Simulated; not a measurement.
**SrZrO3 (model cell, started as cubic perovskite with Zr in the octahedra): a soft mode frozen in**

Aim: this structure of SrZrO3 (model cell, started as cubic perovskite with Zr in the octahedra) is to be tested for unstable modes, and one is followed downhill.

Method: DFT PBEsol, scalar-relativistic, plane waves, PAW; PAW set soft_1.

Report form: the programs' logs are mostly left out.

The structure was built from a prototype and need not be the compound's stable phase.

### 1. The starting structure

The structure is cubic, space group Pm-3m (No. 221). The conventional cell has a = 4.130 Å, b = 4.130 Å, c = 4.130 Å, α = 90.00°, β = 90.00°, γ = 90.00°. Nearest to Sr lie 12 O at 2.92 Å. Zr has 6 O at 2.06 Å nearest. Nearest to O lie 2 Zr at 2.06 Å and 4 Sr at 2.92 Å. Farther neighbours and most contacts between anions are not listed.

### 2. The dispersion

The cell comes from relaxations at this level that are not shown. Stability and thermal properties need the whole zone. Linear response on a 4×4×4 q mesh gives force constants as far as a supercell of that size would, and the tensors from the zone-centre run are typed in so that the long-range dipole term is interpolated apart.

input.yaml reads:

```yaml
crystal:
  lattice:
    - [4.1298466918, 0.0, 0.0]
    - [0.0, 4.1298466918, 0.0]
    - [0.0, 0.0, 4.1298466918]
  atoms:
    - { symbol: Sr, position: [0.0, 0.0, 0.0] }
    - { symbol: Zr, position: [0.5, 0.5, 0.5] }
    - { symbol: O, position: [0.5, 0.5, 0.0] }
    - { symbol: O, position: [0.5, 0.0, 0.5] }
    - { symbol: O, position: [0.0, 0.5, 0.5] }
kpoints:
  mp_grid: { grid: [8, 8, 8] }
hamiltonian:
  xc: pbesol
  pseudopotentials: { kind: paw, paw: { folder: soft_1 }, xc_functional: pbe }
scf:
  occupations: { method: fixed }
output:
  eigenvalues: true
phonons:
  method: dfpt
  qmesh: [4, 4, 4]
  temperatures: { t_max: 1000, t_step: 50 }
  qpath:
    path:
      - [[0.0, 0.0, 0.0], [0.0, 0.5, 0.0], [0.5, 0.5, 0.0], [0.0, 0.0, 0.0], [0.5, 0.5, 0.5], [0.0, 0.5, 0.0]]
      - [[0.5, 0.5, 0.5], [0.5, 0.5, 0.0]]
    npoints: 10
  non_analytic_term:
    high_frequency_dielectric_tensor: [[4.6311, 0.0, 0.0], [0.0, 4.6311, 0.0], [0.0, 0.0, 4.6311]]
    born_effective_charges:
      - { species: Sr, tensor: [[2.5774, 0.0, 0.0], [0.0, 2.5774, 0.0], [0.0, 0.0, 2.5774]] }
      - { species: Zr, tensor: [[6.0041, 0.0, 0.0], [0.0, 6.0041, 0.0], [0.0, 0.0, 6.0041]] }
      - { species: O, tensor: [[-1.8583, 0.0, 0.0], [0.0, -1.8583, 0.0], [0.0, 0.0, -4.8648]] }
      - { species: O, tensor: [[-1.8583, 0.0, 0.0], [0.0, -4.8648, 0.0], [0.0, 0.0, -1.8583]] }
      - { species: O, tensor: [[-4.8648, 0.0, 0.0], [0.0, -1.8583, 0.0], [0.0, 0.0, -1.8583]] }
    source: "zone-centre run at this cell"
```

Run with:

```console
$ dft run input.yaml --threads 4 --pin off --max-ram 16384MiB --backend cpu --events-out ev --progress --plain --runs-dir out
```

Run time: 12 min. Hardware: 4 threads of Arm Neoverse V1, shared host; peak memory 2.2 GiB.

This step gave:

```yaml
gap_on_the_k_mesh: 3.313 eV
volume_per_atom: 14.09 Å³
sum_rule_residual_before_enforcement: 1.43e-4 eV/Å²
lowest_frequency_on_the_path: -182.7 cm⁻¹
point_group: m-3m
highest_frequency_on_the_path_or_at_a_solved_wavevector: 850.5 cm⁻¹
highest_optical_mode_at_the_zone_centre_no_lo_to_term: 565.4 cm⁻¹
lowest_optical_zone_centre_mode: -85.23 cm⁻¹
lowest_mode_on_the_q_mesh_acoustic_modes_at_gamma_apart: -182.7 cm⁻¹
```

Frequencies (cm⁻¹) solved at each irreducible wavevector; negative means imaginary. Frequencies by wavevector, by row:

```tsv
q in reciprocal lattice units	star	mode 1	mode 2	mode 3	mode 4	mode 13	mode 14	mode 15
0 0 0	1	-85.2	-85.2	-85.2	0	565.4	565.4	565.4
0 0 0.25	6	-52.6	-52.6	48.2	48.2	561.5	561.5	772
0 0 -0.5	3	30.7	30.7	56.6	56.6	557.2	557.2	779.2
0 0.25 0.25	12	-87.8	-39.4	10	72.9	557.7	594.3	793
0 0.25 -0.5	12	-106.8	-8.9	31.6	46.9	553.5	599	803.9
0 -0.5 -0.5	3	-171.5	-53.7	-53.7	58.6	549.4	612.5	821.6
0.25 0.25 0.25	8	-97.8	-73.1	-73.1	54	589.8	589.8	811.8
0.25 0.25 -0.5	12	-125.1	-91	-69.3	44.5	585.2	599.1	823.4
0.25 -0.5 -0.5	6	-177.2	-112.7	-112.7	56.6	586.2	607.3	837.8
-0.5 -0.5 -0.5	1	-182.7	-182.7	-182.7	55.6	601.9	601.9	850.5
```

Interpolated from a 4×4×4 q mesh, with the LO-TO term (at Γ the limit along the path; where Γ stands inside the path, tables give the limit on arrival). The phonon branches at the labelled points (cm⁻¹):

```tsv
point	branch 1	branch 2	branch 3	branch 4	branch 12	branch 13	branch 14	branch 15
Γ	-85	-85	0	0	343	565	565	760
halfway	-53	-53	48	48	374	562	562	772
X	31	31	57	57	408	557	557	779
halfway	-107	-9	32	47	396	554	599	804
M	-172	-54	-54	59	372	549	612	822
halfway	-88	-39	10	73	375	558	594	793
Γ	-85	-85	0	0	343	565	565	760
halfway	-98	-73	-73	54	372	590	590	812
R	-183	-183	-183	56	352	602	602	850
halfway	-125	-91	-69	44	385	585	599	823
X	31	31	57	57	408	557	557	779
jump to R	-183	-183	-183	56	352	602	602	850
halfway	-177	-113	-113	57	362	586	607	838
M	-172	-54	-54	59	372	549	612	822
```

Symmetry leaves 10 wavevectors to solve. The lowest mode among them, the acoustic zeros apart, lies at q = (-0.5, -0.5, -0.5) and is imaginary, 182.7i cm⁻¹, so the energy falls along it.

### 3. The mode frozen in, largest atomic shift 0 Å

The mode followed lies at q = (-0.5, -0.5, -0.5) with frequency 182.7i cm⁻¹ and is 3-fold degenerate, the softest among the wavevectors solved. At small amplitude the distorted cell has space group no. 167 by a symmetry search on the positions. The undistorted cell that holds it gives the zero of energy on the same k mesh.

System of this step: SrZrO3 (model cell, started as cubic perovskite with Zr in the octahedra). Symmetry: Pm-3m, No. 221, cubic system. Conventional cell: a = 4.130 Å, b = 4.130 Å, c = 4.130 Å, α = 90.00°, β = 90.00°, γ = 90.00°. Nearest to Sr lie 12 O at 2.92 Å. Zr has 6 O at 2.06 Å nearest. Nearest to O lie 2 Zr at 2.06 Å and 4 Sr at 2.92 Å. Farther neighbours and most contacts between anions are not listed.

input.yaml reads:

```yaml
crystal:
  lattice:
    - [4.1298466918, 4.1298466918, 0.0]
    - [4.1298466918, 0.0, 4.1298466918]
    - [4.1298466918, 0.0, -4.1298466918]
  atoms:
    - { symbol: Sr, position: [0.0, 0.5, 0.5] }
    - { symbol: Sr, position: [0.0, 0.0, 1.0] }
    - { symbol: Zr, position: [0.5, 0.25, 0.75] }
    - { symbol: Zr, position: [0.5, 0.75, 0.25] }
    - { symbol: O, position: [0.5, 0.5, 0.5] }
    - { symbol: O, position: [0.5, 0.0, 0.0] }
    - { symbol: O, position: [0.0, 0.5, 0.0] }
    - { symbol: O, position: [0.0, 0.0, 0.5] }
    - { symbol: O, position: [0.5, 0.5, 0.0] }
    - { symbol: O, position: [0.5, 0.0, 0.5] }
kpoints:
  mp_grid: { grid: [6, 6, 6] }
hamiltonian:
  xc: pbesol
  pseudopotentials: { kind: paw, paw: { folder: soft_1 }, xc_functional: pbe }
scf:
  occupations: { method: gaussian, width: 0.02 }
output:
  forces: true
  stress: true
  eigenvalues: true
```

Wall time 2.3 s (4 threads); peak memory 0.51 GiB; 8.2 s of CPU time.

Numbers from this step:

| Quantity | Value |
| --- | --- |
| pressure | 0.005029 GPa |
| energy from the undistorted cell | 0 meV/atom |

At this level the gap is 3.31 eV on the k-mesh of the self-consistent run, which can miss the band edges.

### 4. The mode frozen in, largest atomic shift 0.45 Å

The atoms are moved along the unstable eigenvector, the largest shift by 0.45 Å, with the cell fixed.

input.yaml, the sections that differ from step 3:

```yaml
crystal:
  lattice:
    - [4.1298466918, 4.1298466918, 0.0]
    - [4.1298466918, 0.0, 4.1298466918]
    - [4.1298466918, 0.0, -4.1298466918]
  atoms:
    - { symbol: Sr, position: [0.0, 0.5, 0.5] }
    - { symbol: Sr, position: [0.0, 0.0, 1.0] }
    - { symbol: Zr, position: [0.5, 0.25, 0.75] }
    - { symbol: Zr, position: [0.5, 0.75, 0.25] }
    - { symbol: O, position: [0.5770483931, 0.5, 0.5] }
    - { symbol: O, position: [0.4229516069, 0.0, 0.0] }
    - { symbol: O, position: [0.0, 0.5770483931, 0.0] }
    - { symbol: O, position: [0.0, -0.0770483931, 0.5] }
    - { symbol: O, position: [0.5770483931, 0.4229516069, 0.0] }
    - { symbol: O, position: [0.4229516069, 0.0770483931, 0.5] }
# kpoints, hamiltonian, scf, output: as in step 3
```

It took 4.2 s on 4 threads; peak memory 0.56 GiB.

This step gave:

| Property | Result |
| --- | --- |
| pressure | -4.390 GPa |
| gap on the k-mesh | 3.704 eV |
| energy from the undistorted cell | -41.07 meV/atom |

The energy, extrapolated to zero smearing, is -41.07 meV/atom against the undistorted cell.

The run ends at a pressure of -4.39 GPa, with forces up to 0.24 eV/Å.

### 5. Energy along the mode, all amplitudes (two of the runs are shown above)

An imaginary frequency means negative curvature, so the energy should fall and then rise again as anharmonic terms take over.

Numbers from this step:

```yaml
depth_at_the_lowest_point_sampled: 41.07 meV/atom
largest_atomic_shift_at_that_point: 0.45 Å
```

Energy from the parent against largest atomic shift:

```tsv
largest atomic shift (Å)	energy from the parent (meV/atom)
0.000	0
0.040	-0.938
0.080	-3.69
0.140	-10.8
0.220	-23.8
0.320	-39.6
0.450	-41.1
0.600	25.5
```

Displacement at unit largest shift by atom:

```tsv
atom	x (Å)	y (Å)	z (Å)	size
Sr1	0.000	0.000	0.000	0.000
Sr2	0.000	0.000	0.000	0.000
Zr3	0.000	0.000	0.000	0.000
Zr4	0.000	0.000	0.000	0.000
O5	0.707	0.707	0.000	1.000
O6	-0.707	-0.707	0.000	1.000
O7	0.707	0.000	0.707	1.000
O8	-0.707	0.000	-0.707	1.000
O9	0.000	0.707	-0.707	1.000
O10	0.000	-0.707	0.707	1.000
```

The lowest of the steps tried is at 0.45 Å, 41.1 meV/atom below the parent; the bottom of the well need not coincide with a step.

### 6. Relaxation from the frozen mode

Starting from the lowest point found, all atoms and the cell are let go, so that strain and other modes of the same symmetry can join in.

Edit input.yaml of step 4 so:

```diff
@@ -22,3 +22,3 @@
 scf:
-  occupations: { method: gaussian, width: 0.02 }
+  occupations: { method: fixed }
 output:
@@ -27 +27,6 @@
   eigenvalues: true
+relax:
+  adjacent_minimum: "off"
+  f_tol: 0.002
+  max_steps: 120
+  cell: { stress_tol: 0.03 }
```

Run time: 32 s. Hardware: 4 threads; peak memory 0.59 GiB.

Relaxation path:

```tsv
step	energy less that of the first step (eV)	largest force component (eV/Å)	pressure (GPa)	volume (Å³)
1	0.0000	0.1684	-4.39	140.87
2	-0.0677	0.0218	2.08	135.36
3	-0.0861	0.0264	0.30	137.10
4	-0.0875	0.0025	0.04	137.38
5	-0.0875	0.0002	0.00	137.39
6*	-0.0816	0.0002	-0.09	137.39
7	-0.0818	0.0001	0.00	137.31
8*	-0.0816	0.0001	0.00	137.31
```

Relaxation steps marked * repeat the geometry before them on a plane-wave basis chosen anew for their cell, so energy and pressure can jump there.

The run keeps the 12 symmetry operations that it works with, so distortions that break them were not tested.

```tsv
conventional cell, symmetrised	before	after	change
a (Å)	5.840	5.809	-0.5 %
b (Å)	5.840	5.809	-0.5 %
c (Å)	14.306	14.097	-1.5 %
volume (Å³/atom)	14.09	13.73	-2.5 %
```

The atoms that moved most (Å, as changes of fractional coordinates times the final cell):

```tsv
atom	dx	dy	dz	length
O6	0.028	0.028	0.000	0.039
O10	0.000	0.028	-0.028	0.039
O9	0.000	-0.028	0.028	0.039
O8	0.028	0.000	0.028	0.039
O5	-0.028	-0.028	0.000	0.039
O7	-0.028	0.000	-0.028	0.039
```

Numbers from this step:

```yaml
pressure: -0.001784 GPa
gap_on_the_k_mesh: 3.705 eV
volume_per_atom: 13.73 Å³
```

The distorted start has space group R-3c; the relaxation ends in R-3c.

### 7. The new phase in its own primitive cell

The relaxed structure is symmetrised, reduced to its primitive cell and relaxed tightly, as its phonons need.

input.yaml, the sections that differ from step 6:

```yaml
crystal:
  lattice:
    - [2.9044309199, 1.6768739735, 4.6989634353]
    - [-2.9044309199, 1.6768739735, 4.6989634353]
    - [0.0, -3.3537479469, 4.6989634353]
  atoms:
    - { symbol: Sr, position: [0.25, 0.25, 0.25] }
    - { symbol: Sr, position: [0.75, 0.75, 0.75] }
    - { symbol: Zr, position: [0.5, 0.5, 0.5] }
    - { symbol: Zr, position: [0.0, 0.0, 0.0] }
    - { symbol: O, position: [0.8202980711, 0.25, 0.6797019289] }
    - { symbol: O, position: [0.1797019289, 0.75, 0.3202980711] }
    - { symbol: O, position: [0.3202980711, 0.1797019289, 0.75] }
    - { symbol: O, position: [0.6797019289, 0.8202980711, 0.25] }
    - { symbol: O, position: [0.75, 0.3202980711, 0.1797019289] }
    - { symbol: O, position: [0.25, 0.6797019289, 0.8202980711] }
relax:
  adjacent_minimum: "off"
  f_tol: 0.001
  max_steps: 60
  cell: { stress_tol: 0.01 }
# kpoints, hamiltonian, scf, output: as in step 6
```

The job ended after 9 s (4 threads; peak memory 0.58 GiB).

Little changed from the start: no atom moved by 0.005 Å and no cell edge by 0.1 %.

This step gave:

```
pressure           : -0.001783 GPa
direct gap on mesh : 3.738 eV
```

The largest force component left is 0.11 meV/Å and the pressure is -0.002 GPa, within the tolerances set. The cell now holds 13.73 Å³/atom.

### 8. Modes of the new phase, k-mesh 6×6×6

A relaxed structure may still be a saddle point, so its zone-centre modes are computed. The response to a homogeneous field gives the Born charges and the dielectric tensor.

Edit input.yaml of step 7 so:

```diff
@@ -24,9 +24,6 @@
 output:
-  forces: true
-  stress: true
   eigenvalues: true
-relax:
-  adjacent_minimum: "off"
-  f_tol: 0.001
-  max_steps: 60
-  cell: { stress_tol: 0.01 }
+phonons:
+  method: dfpt
+  dielectric: true
+  rigid_motions: translations
```

The job ended after 5 min (4 threads; peak memory 3 GiB; 19 min of CPU time).

This step gave:

- sum-rule residual before enforcement: 9.38e-5 eV/Å²
- miss of the charge sum rule: 5.27e-5 e
- point group: -3m
- highest optical mode at the zone centre (no LO-TO term): 790.5 cm⁻¹
- lowest optical zone-centre mode: -47.77 cm⁻¹
- mean high-frequency dielectric constant: 4.658
- largest Born charge (third of the trace): 5.944 e
- top of the zone-centre spectrum with the field: 790.5 cm⁻¹

Without the LO-TO term. Patterns of degenerate modes are one choice out of their space. Modes at Γ, with each element's share of the kinetic energy (negative means imaginary):

```tsv
mode	frequency (cm⁻¹)	symmetry	Sr %	Zr %	O %
1	-47.8	Eg	19	0	81
2	-47.8	Eg	19	0	81
3	-32.5	A2u	47	3	50
4	0.0	acoustic	39	40	21
5	0.0	acoustic	39	40	21
6	0.0	acoustic	39	40	21
7	77.2	A2g	97	0	3
8	112.4	Eu	28	4	68
9	112.4	Eu	28	4	68
10	166.5	Eg	81	0	19
11	166.5	Eg	81	0	19
12	187.6	Eu	25	50	25
13	187.6	Eu	25	50	25
14	202.8	A2u	14	55	31
15	229.8	Eu	8	22	69
16	229.8	Eu	8	22	69
17	265.7	A1g	0	0	100
18	278.4	A1u	0	59	41
19	321.8	Eu	0	82	18
20	321.8	Eu	0	82	18
21	325.1	A1u	0	41	59
22	349.1	A2g	3	0	97
23	398.0	Eg	0	0	100
24	398.0	Eg	0	0	100
25	485.0	A2u	0	2	98
26	514.7	Eu	0	2	98
27	514.7	Eu	0	2	98
28	551.9	Eg	0	0	100
29	551.9	Eg	0	0	100
30	790.5	A2g	0	0	100
```

Displacements in mode 1 (-47.8 cm⁻¹), the largest set to 1:
```
Sr1  0.20  0.33  0.00
Sr2 -0.20 -0.33  0.00
Zr3  0.00  0.00  0.00
Zr4  0.00  0.00  0.00
O5   0.30  0.48 -0.03
O6  -0.30 -0.48  0.03
O7  -0.30 -0.68  0.97
O8   0.30  0.68 -0.97
O9  -0.48 -0.59 -1.00
O10  0.48  0.59  1.00
```

Displacements in mode 30 (790.5 cm⁻¹), the largest set to 1:
```
Sr1  0.00  0.00  0.00
Sr2  0.00  0.00  0.00
Zr3  0.00  0.00  0.00
Zr4  0.00  0.00  0.00
O5   0.87 -0.50  0.73
O6  -0.87  0.50 -0.73
O7   0.00 -1.00 -0.73
O8   0.00  1.00  0.73
O9   0.87  0.50 -0.73
O10 -0.87 -0.50  0.73
```

Optical modes at the zone centre, without and with the macroscopic field of the longitudinal modes; each column is sorted by frequency, so a row need not hold one and the same mode. Modes with and without the field, by row:

```tsv
rank among optical modes	no field (cm⁻¹)	q along (1, 0, 0) (cm⁻¹)	q along (0, 0, 1) (cm⁻¹)
1	-47.8	-47.8	-47.8
2	-47.8	-47.8	-47.8
3	-32.5	-32.5	77.2
4	77.2	77.2	112.4
5	112.4	112.4	112.4
6	112.4	131.9	121.3
7	166.5	166.5	166.5
8	166.5	166.5	166.5
9	187.6	187.6	187.6
10	187.6	197.8	187.6
11	202.8	202.8	229.8
12	229.8	229.8	229.8
13	229.8	265.7	265.7
14	265.7	278.4	278.4
15	278.4	295.2	321.8
16	321.8	321.8	321.8
17	321.8	325.1	325.1
18	325.1	349.1	337.1
19	349.1	398	349.1
20	398	398	398
21	398	413.5	398
22	485	485	514.7
23	514.7	514.7	514.7
24	514.7	551.9	551.9
25	551.9	551.9	551.9
26	551.9	712.2	699.3
27	790.5	790.5	790.5
```

Born charge (rows field, columns displacement) (e), principal values of the symmetric part by kind of site:

```tsv
atom	atoms with these values	low	middle	high	mean
Sr1	2	2.37	2.57	2.57	2.50
Zr3	2	5.78	6.03	6.03	5.94
O5	6	-4.67	-2.01	-1.77	-2.82
```

In full for Zr3:

```
 6.03  0.46  0.00
-0.46  6.03  0.00
 0.00  0.00  5.78
```

High-frequency dielectric tensor:

```
4.71 0.00 0.00
0.00 4.71 0.00
0.00 0.00 4.56
```

Transverse modes; imaginary modes are left out. Lines of the infrared spectrum (strongest = 100):

```tsv
position (cm⁻¹)	label	relative intensity
77	A2g	0.0
112	Eu	30
166	Eg	0.0
188	Eu	32
203	A2u	43
230	Eu	100
266	A1g	0.0
278	A1u	0.0
322	Eu	42
325	A1u	0.0
349	A2g	0.0
398	Eg	0.0
485	A2u	61
515	Eu	97
552	Eg	0.0
790	A2g	0.0
```

Before it was imposed, the acoustic sum rule was missed by 9.4e-5 eV/Å² and the charge sum rule by 5.3e-5 e. Small misses are needed for a sound result but don't prove that mesh and cutoff are converged. The lowest optical mode is imaginary, 47.8i cm⁻¹, so the energy falls along it.

### 9. Results

| Property | Result |
| --- | --- |
| unstable mode of the parent | q = (-0.5, -0.5, -0.5), 183i cm⁻¹ |
| depth at the lowest point sampled | 41.1 meV/atom |
| largest atomic shift at that point | 0.45 Å |
| space group reached (within 0.01 Å) | R-3c |
| energy gained over the parent (first relaxation, on the mesh of the frozen mode) | 49.2 meV/atom |
| volume per atom, phase reached | 13.7 Å³ |
| gap on the k-mesh, phase reached | 3.71 eV |
| lowest optical zone-centre mode, phase reached | -47.8 cm⁻¹ |
| highest optical mode at the zone centre (no LO-TO term), phase reached | 790 cm⁻¹ |

In words: Along this mode the structure falls into R-3c, 49.2 meV/atom below the parent. At the parent's cell the well is 41.07 meV/atom deep on the steps tried, with its lowest point at a shift of 0.45 Å. Relaxing atoms and cell changes the gain by +8.16 meV/atom against the lowest step (energies at zero smearing). The new phase still has an imaginary mode at the zone centre of its cell, so it is a saddle point on the way to a lower structure. Of the 4 patterns followed to their end from this parent, this one ends 2.96 meV/atom above the lowest, Imma. Each path keeps the symmetry of its pattern, so a lower phase may lie along a pattern not tried. The PAW files were made for PBE and serve the other functionals too. The starting cell was built on a prototype and not taken from a measurement, so the phase need not exist.

[Logs are printed without paths, hosts, clocks, repeated set-up lines and the standing remarks that a program may print on its own settings, such as how far it seeks lower states.]

[Hosts, paths, dates, database ids (printed as entryN), source tags and the programs' standing remarks are cut or masked in the printed files.]
